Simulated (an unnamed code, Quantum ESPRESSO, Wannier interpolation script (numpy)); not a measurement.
**free-standing triangular Ni monolayer, spacing 2.778 A: anisotropy of the anomalous Hall effect**

Aim: see how the Hall vector of free-standing triangular Ni monolayer, spacing 2.778 A follows the direction of the moments.

Method: PBE, plane waves, spinors with spin–orbit coupling; Wannier interpolation on the unnamed code's states.

This is a report of a sequence of runs, with most program output left out.

### 1. Set-up

The cell holds 1 atom: 1 Ni. Cell: a = 2.778 Å, b = 2.778 Å, c = 14.000 Å, α = 90.0°, β = 90.0°, γ = 120.0°. model lattice. Vacuum lies along c.

 

### 2. SCF on spinors, the unnamed code

Without spin–orbit coupling the anomalous Hall conductivity of a collinear magnet vanishes, so the run uses two-component states. It also sets the energy scale for the windows of the Wannier step. With the coupling on, the direction of the moments lowers the symmetry and decides which components may be finite. A path through the zone is solved too, as a test for the model.

Starting order: parallel moments, majority spin along (0.00, 0.00, 1.00).

File input.yaml:

```yaml
crystal:
  lattice:
    - [2.778, 0.0, 0.0]
    - [-1.389, 2.405819, 0.0]
    - [0.0, 0.0, 14.0]
  atoms:
    - { symbol: Ni, position: [0.0, 0.0, 0.5], spin: 1.0, spin_axis: [0.0, 0.0, 1.0] }
kpoints:
  mp_grid: { grid: [9, 9, 1] }
  band_path:
    path:
      - [0.0, 0.0, 0.0]
      - [0.4999999666, 4.45e-08, 0.0]
      - [0.3333333111, 0.3333334001, 0.0]
      - [0.0, 0.0, 0.0]
    npoints: 15
scf:
  occupations: { method: fermi_dirac, width: 0.05 }
  n_extra_bands: 10
  max_iter: 120
hamiltonian:
  xc: pbe
  pseudopotentials: { kind: nc_fr }
magnetization:
  noncollinear: true
  spin_orbit: true
basis:
  ecutwfc: 1070.0
output:
  write_bands: true
  eigenvalues: true
checkpoint:
  write: ck
```

Launch:

```bash
dft run input.yaml --threads 2 --pin off --max-ram 6144MiB --backend cpu --events-out ev --progress --plain --runs-dir out
```

Elapsed: 41 s, on 2 threads of Arm Neoverse V1, shared host; peak memory 0.8 GiB; 81 s of CPU time.

Read from the output:

```yaml
fermi_energy: -2.270 eV
magnetization: 0.8992 μB
```

The run ends ferromagnetic, in the typed pattern.

The cutoff lies under the one recommended for these potentials, to save time; total energies need not be converged at it.

### 3. Wannier functions

Hall sums need up to millions of k-points, far too many to solve directly. Wannier functions carry the Hamiltonian from a coarse mesh to any point. States in the frozen window are kept exactly on the mesh, and the wide outer window gives the s and p orbitals states to project on.

Trial orbitals: Ni 4s, Ni 4p and Ni 3d (18 spinor functions). The windows are counted from the Fermi energy of the run before: outer to 38.0 eV above it, frozen to 3.0 eV.

input.yaml, the sections that differ from step 2:

```yaml
kpoints:
  mp_grid: { grid: [9, 9, 1] }
checkpoint:
  read: ck
  post_process_only: true
output:
  wannier:
    kmesh: [6, 6, 1]
    projections:
      - { species: Ni, l: s, shell: 4 }
      - { species: Ni, l: p, shell: 4 }
      - { species: Ni, l: d, shell: 3 }
    seedname: w
    disentanglement:
      window: [-6.82, 35.73]
      frozen_window: [-6.82, 0.73]
      conv_tol: 1.0e-07
      mix: 1.0
    minimise: true
    conv_tol: 1.0e-05
    max_iter: 1500
    write_tb: true
    ahc: { kmesh: [18, 18, 1], sigma_tolerance_s_per_cm: 25.0 }
# crystal, scf, hamiltonian, magnetization, basis: as in step 2
```

The job ended after 5.1 min (2 threads; peak memory 2.3 GiB; 10 min of CPU time).

Read from the output:

- gauge-invariant spread: 12.28 Å²
- total spread: 15.83 Å²
- line searches of the spread: 67
- subspace iterations: 41
- mean miss of frozen states between mesh points: 0.02854 eV

### 4. Berry-phase sums

Now the model is summed over the zone. Several meshes show the convergence; the finer ones use the symmetry of the state to skip equivalent points.

A script picks the subspace from the projections, lowers the spread by a short descent, and takes spin and orbital operators from the orthonormalised projections. Pairs of states closer than 0.02 eV are damped in the spin and orbital sums (the key broadening serves the optics alone). Meshes are rounded to multiples of the Wannier mesh, and the results are averaged over the point group, which imposes its zeros and equalities. The tops of the windows are set anew from the energies on the Wannier mesh. The key l_leaves_out drops the listed p shells from the orbital operator. The cell holds 14.0 Å along the normal, vacuum included. Logs give S/cm of that cell; tables and results give the sheet's conductance, and components with a current or field along the normal have no meaning. The axis is that of the majority spin, which the programs print as a positive magnetization.

File berry.in:

```
seed = w
model = projections
fermi_energy = -2.26973
temperature = 100
threads = 2
electrons = 10
moments = 0.000 -0.000 0.933
meshes = 66 66 1  144 144 1  216 216 1
reduce_mesh = true
outer_window = -6.82 34.87
frozen_window = -6.82 0.73
subspace_iterations = 15
spread_steps = 150
start = atomic
l_leaves_out = 2  # p shells of the metals
broadening = 0.05
plane = -0.5 -0.5 -0.0  1 0 0  0 1 0
plane_points = 61
node_window = 0.2
node_mesh = 14
tight_binding_limit = true
bands_file = bands.tsv
path = 0 0 0  0.49999997 4.45e-08 0  0.33333331 0.3333334 0  0 0 0
check_window = 1.5
```

Launch:

```bash
python berry.py berry.in
```

Wall time 10 s (2 threads); peak memory 0.39 GiB.

The model follows the run's bands within 1.5 eV of the Fermi energy to 13 meV r.m.s. and 198 meV at worst, inside the 50 and 400 meV that were set as limits.

On the meshes from coarse to fine the Hall conductance at 100 K reads 1.017, 1.039 and 1.044 e²/h. The last step changes it by under 1 %, so at the Fermi energy the sum has settled for this model.

On the meshes from coarse to fine the spin Hall component z:xy at 100 K reads 0.367, 0.381 and 0.383 (hbar/e) e²/h. The last step changes it by under 1 %, so at the Fermi energy the sum has settled for this model.

T = 100 K, mesh [216, 216, 1]. Table of anomalous Hall conductivity, xy by shift of the Fermi energy, zero at the neutral filling:

```
shift of the Fermi energy (eV)  anomalous Hall conductivity, xy (e²/h)
                         -1.50                                  -0.728
                         -1.35                                   -1.75
                         -1.20                                   -2.56
                         -1.05                                  -0.876
                         -0.95                                  -0.779
                         -0.80                                   -1.11
                         -0.65                                   -3.00
                         -0.50                                   -1.01
                         -0.35                                   0.184
                         -0.20                                   0.352
                         -0.05                                   0.641
                          0.00                                    1.04
                          0.05                                    2.25
                          0.20                                    2.25
                          0.35                                   0.524
                          0.50                                   0.276
                          0.65                                   0.175
                          0.80                                    0.12
                          0.95                                   0.087
                          1.05                                   0.072
                          1.20                                   0.055
                          1.35                                   0.043
                          1.50                                   0.038
```

T = 100 K, mesh [216, 216, 1]. Spin Hall conductivity, z:xy against shift of the Fermi energy, zero at the neutral filling:

```
shift of the Fermi energy (eV)  spin Hall conductivity, z:xy ((hbar/e) e²/h)
                         -1.50                                        -0.549
                         -1.40                                        -0.361
                         -1.30                                        -0.474
                         -1.20                                        -0.233
                         -1.10                                         0.344
                         -1.00                                          1.11
                         -0.90                                         0.015
                         -0.80                                        -0.461
                         -0.65                                         0.461
                         -0.55                                             0
                         -0.45                                        -0.145
                         -0.35                                         0.246
                         -0.25                                         0.546
                         -0.15                                         0.284
                         -0.05                                         0.371
                          0.00                                         0.383
                          0.05                                         0.343
                          0.15                                          1.21
                          0.25                                         0.653
                          0.35                                         0.295
                          0.45                                         0.203
                          0.55                                         0.154
                          0.65                                         0.123
                          0.80                                         0.092
                          0.90                                         0.078
                          1.00                                         0.067
                          1.10                                         0.059
                          1.20                                         0.052
                          1.30                                         0.046
                          1.40                                         0.041
                          1.50                                         0.038
```

### 5. Self-consistent run, the unnamed code

The moments are set along another axis, and the chain is run anew.

Starting order: parallel moments, majority spin along (1.00, 0.00, 0.00).

input.yaml, the sections that differ from step 3:

```yaml
crystal:
  lattice:
    - [2.778, 0.0, 0.0]
    - [-1.389, 2.405819, 0.0]
    - [0.0, 0.0, 14.0]
  atoms:
    - { symbol: Ni, position: [0.0, 0.0, 0.5], spin: 1.0, spin_axis: [1.0, 0.0, 0.0] }
kpoints:
  mp_grid: { grid: [9, 9, 1] }
  band_path:
    path:
      - [0.0, 0.0, 0.0]
      - [0.4999999666, 4.45e-08, 0.0]
      - [0.3333333111, 0.3333334001, 0.0]
      - [0.0, 0.0, 0.0]
    npoints: 15
output:
  write_bands: true
  eigenvalues: true
checkpoint:
  write: ck
# scf, hamiltonian, magnetization, basis: as in step 3
```

Launch:

```bash
dft run input.yaml --threads 2 --pin off --max-ram 6144MiB --backend cpu --events-out ev --progress --plain --runs-dir out
```

Elapsed: 63 s, on 2 threads; peak memory 0.92 GiB; 2.1 min of CPU time.

Read from the output:

```
Fermi energy  : -2.269 eV
magnetization : 0.9043 μB
```

The run ends ferromagnetic, in the typed pattern.

### 6. The Wannier set

The Wannier step is made anew for this run.

Trial orbitals: Ni 4s, Ni 4p and Ni 3d (18 spinor functions). The windows are counted from the Fermi energy of the run before: outer to 38.0 eV above it, frozen to 3.0 eV.

input.yaml, the sections that differ from step 5:

```yaml
kpoints:
  mp_grid: { grid: [9, 9, 1] }
checkpoint:
  read: ck
  post_process_only: true
output:
  wannier:
    kmesh: [6, 6, 1]
    projections:
      - { species: Ni, l: s, shell: 4 }
      - { species: Ni, l: p, shell: 4 }
      - { species: Ni, l: d, shell: 3 }
    seedname: w
    disentanglement: { window: [-6.81, 35.73], frozen_window: [-6.81, 0.73] }
# crystal, scf, hamiltonian, magnetization, basis: as in step 5
```

Elapsed: 7.2 min, on 2 threads; peak memory 2.3 GiB.

The run wrote the overlaps, projections and energies for the next step.

### 7. Sums over the zone

The script again builds its own model from the overlaps and sums it.

File berry.in:

```
seed = w
model = projections
fermi_energy = -2.26866
temperature = 100
threads = 2
electrons = 10
moments = 0.938 0.000 -0.000
meshes = 66 66 1  144 144 1  216 216 1
reduce_mesh = true
outer_window = -6.81 34.87
frozen_window = -6.81 0.73
subspace_iterations = 15
spread_steps = 150
start = atomic
broadening = 0.1
plane = -0.5 -0.5 -0.0  1 0 0  0 1 0
plane_points = 61
node_window = 0.2
node_mesh = 14
tight_binding_limit = true
bands_file = bands.tsv
path = 0 0 0  0.49999997 4.45e-08 0  0.33333331 0.3333334 0  0 0 0
check_window = 1.5
```

Launch:

```bash
python berry.py berry.in
```

The job ended after 15 s (2 threads; peak memory 0.39 GiB).

The model follows the run's bands within 1.5 eV of the Fermi energy to 13 meV r.m.s. and 198 meV at worst, inside the 50 and 400 meV that were set as limits.

The magnetic point group allows no Hall current in the plane, so the Hall and Nernst sums vanish at every filling.

### 8. Side by side

```
                          run  Hall conductance, xy (e²/h)  miss along the path near the Fermi energy, r.m.s. (eV)  core-minutes
spin along (0.00, 0.00, 1.00)                         1.04                                                  0.0132            12
spin along (1.00, 0.00, 0.00)                            0                                                  0.0132            17
```

### 9. What came out

```json
{"Hall conductance, xy, spin along (0.00, 0.00, 1.00)": "1.04 e²/h", "Hall conductance, xy, spin along (1.00, 0.00, 0.00)": "0 e²/h"}
```

What this shows: The sheet's Hall conductance is 1.04 e²/h with the spin along the normal and 0 e²/h with it in the plane, where the symmetry of this direction forbids it at every filling. The key l_leaves_out is set in some of the runs alone, so the orbital Hall values in their logs rest on different operators. Some of the Wannier steps also ran the program's own minimisation, which adds to their cost and isn't used in the sums. The free energy is lowest for spin along (1.00, 0.00, 0.00), by 0.96 meV a cell; on these meshes that difference is a rough guide at best. Only the intrinsic part is computed; wherever there are carriers, scattering adds side-jump and skew parts of either sign. The typed magnetic state was kept; it was not shown to be the lowest, and a real sample may order otherwise. The atoms were not relaxed.

[Logs and program files are shortened in this print: banners, set-up blocks, solver, clock and traceback lines can be left out without a mark of their own.]

[Logs are printed without paths, hosts, clocks, repeated set-up lines and the standing remarks that a program may print on its own settings, such as how far it seeks lower states.]

[Hosts, paths, dates, database ids (printed as entryN), source tags and the programs' standing remarks are cut or masked in the printed files.]

[Where a cell is said to come from a database of computed structures, the database is the Materials Project.]

[Lattice constants of own cells that a recipe calls measured were typed without a cited source.]

[This study's Quantum ESPRESSO runs used version 7.5.]
